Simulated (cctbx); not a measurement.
# Interatomic vectors of CeYNi12P7

Space group P-6 (no. 174), a = 9.2070 Å, b = 9.2070 Å, c = 3.8420 Å, α = 90.00°, β = 90.00°, γ = 120.00°, content Ce1 Y1 Ni12 P7.

The data are simulated with cctbx, not measured: Mo Kα, λ = 0.71073 Å, to d = 0.84 Å, 50 % of the full sphere, strongest reflection 5000 counts, noise from counting, a 4 % proportional error and a noise floor of 8 counts (s.d.); no absorption.

Patterson synthesis, origin scaled to 1000:

```text
Patterson group P 6/m
      u       v       w   height  length (A)
  0.000   0.000   0.000   1000.0     0.00
  0.333   0.667   0.500    290.2     5.65
  0.041   0.776   0.500    259.4     2.98
  0.182   0.485   0.000    238.2     3.91
  0.118   0.395   0.000    176.9     3.24
  0.058   0.601   0.500    169.3     4.41
  0.087   0.245   0.500    136.4     2.76
  0.047   0.777   0.000    106.1     2.30
  0.081   0.642   0.000    103.7     3.73
  0.198   0.690   0.500     75.1     4.51
  0.267   0.533   0.500     63.7     6.22
  0.333   0.667   0.000     33.7     5.32
  0.079   0.531   0.000     32.7     4.73
  0.114   0.413   0.500     28.1     3.91
```

Q: Assign the vectors.

A peak at u stands for all pairs with xi − xj = u, with weight Σ ZiZj against Σ Z² = 15868 at the origin. Peak heights follow these weights only roughly, since form factors, motion and series ripples differ, all vectors within 0.55 Å of a peak are counted as merged into it though the farther ones add only part of their weight, and F(000) is left out, which lowers the whole map:

| u | v | w | shortest length (Å) | height | 1000 ΣZiZj/ΣZ² | pairs in the cell |
| --- | --- | --- | --- | --- | --- | --- |
| 0.333 | 0.667 | 0.500 | 5.65 | 290 | 338 | 6 × Ni–P, 1 × Ce–Y, 1 × Y–P |
| 0.041 | 0.776 | 0.500 | 2.98 | 259 | 312 | 1 × Ce–Ni, 1 × Y–Ni, 1 × Ce–P, 1 × Ni–Ni, 1 × Y–P |
| 0.182 | 0.485 | 0.000 | 3.91 | 238 | 325 | 6 × Ni–Ni, 2 × P–P |
| 0.118 | 0.395 | 0.000 | 3.23 | 177 | 185 | 1 × Ce–Ni, 1 × Y–Ni, 1 × P–P |
| 0.058 | 0.601 | 0.500 | 4.41 | 169 | 319 | 4 × Ni–Ni, 1 × Y–Ni, 2 × Ni–P |
| 0.087 | 0.245 | 0.500 | 2.76 | 136 | 224 | 4 × Ni–Ni, 1 × Ni–P |
| 0.047 | 0.777 | 0.000 | 2.30 | 106 | 159 | 6 × Ni–P |
| 0.081 | 0.642 | 0.000 | 3.73 | 104 | 145 | 1 × Ce–P, 2 × Ni–P, 1 × Y–P |
| 0.198 | 0.690 | 0.500 | 4.51 | 75 | 129 | 3 × Ni–P, 1 × Ni–Ni |
| 0.267 | 0.533 | 0.500 | 4.66 | 64 | 148 | 3 × Ni–Ni |

The table stops at ten peaks or at a height of 45, below which ripples compete. In the model behind the data Ce, the heaviest element, has 1 independent site: (0, 0, 0), up to an allowed shift of origin. No listed peak is a Ce–Ce vector, so the position follows from the cell content and the cross vectors. The whole model:

```csv
atom,mult.,x,y,z,Ueq (Å²)
Ce1,1,0,0,0,0.0050
Y1,1,2/3,1/3,1/2,0.0045
Ni1,3,0.4452,0.8778,1/2,0.0062
Ni2,3,0.2870,0.0499,1/2,0.0068
Ni3,3,0.2147,0.8235,0,0.0062
Ni4,3,0.7091,0.1014,0,0.0051
P1,1,1/3,2/3,0,0.0067
P2,3,0.0307,0.7795,1/2,0.0070
P3,3,0.4438,0.0725,0,0.0084
```

The model was made for the exercise: a known structure type with other elements put in, its volume estimated, not relaxed; displacement parameters are assumed.

Cost of the run (cctbx, Patterson map, CeYNi12P7): 0.2 s of wall time on 1 thread of Arm Neoverse V2, shared host.

[Logs are printed without paths, hosts, clocks, repeated set-up lines and the standing remarks that a program may print on its own settings, such as how far it seeks lower states.]
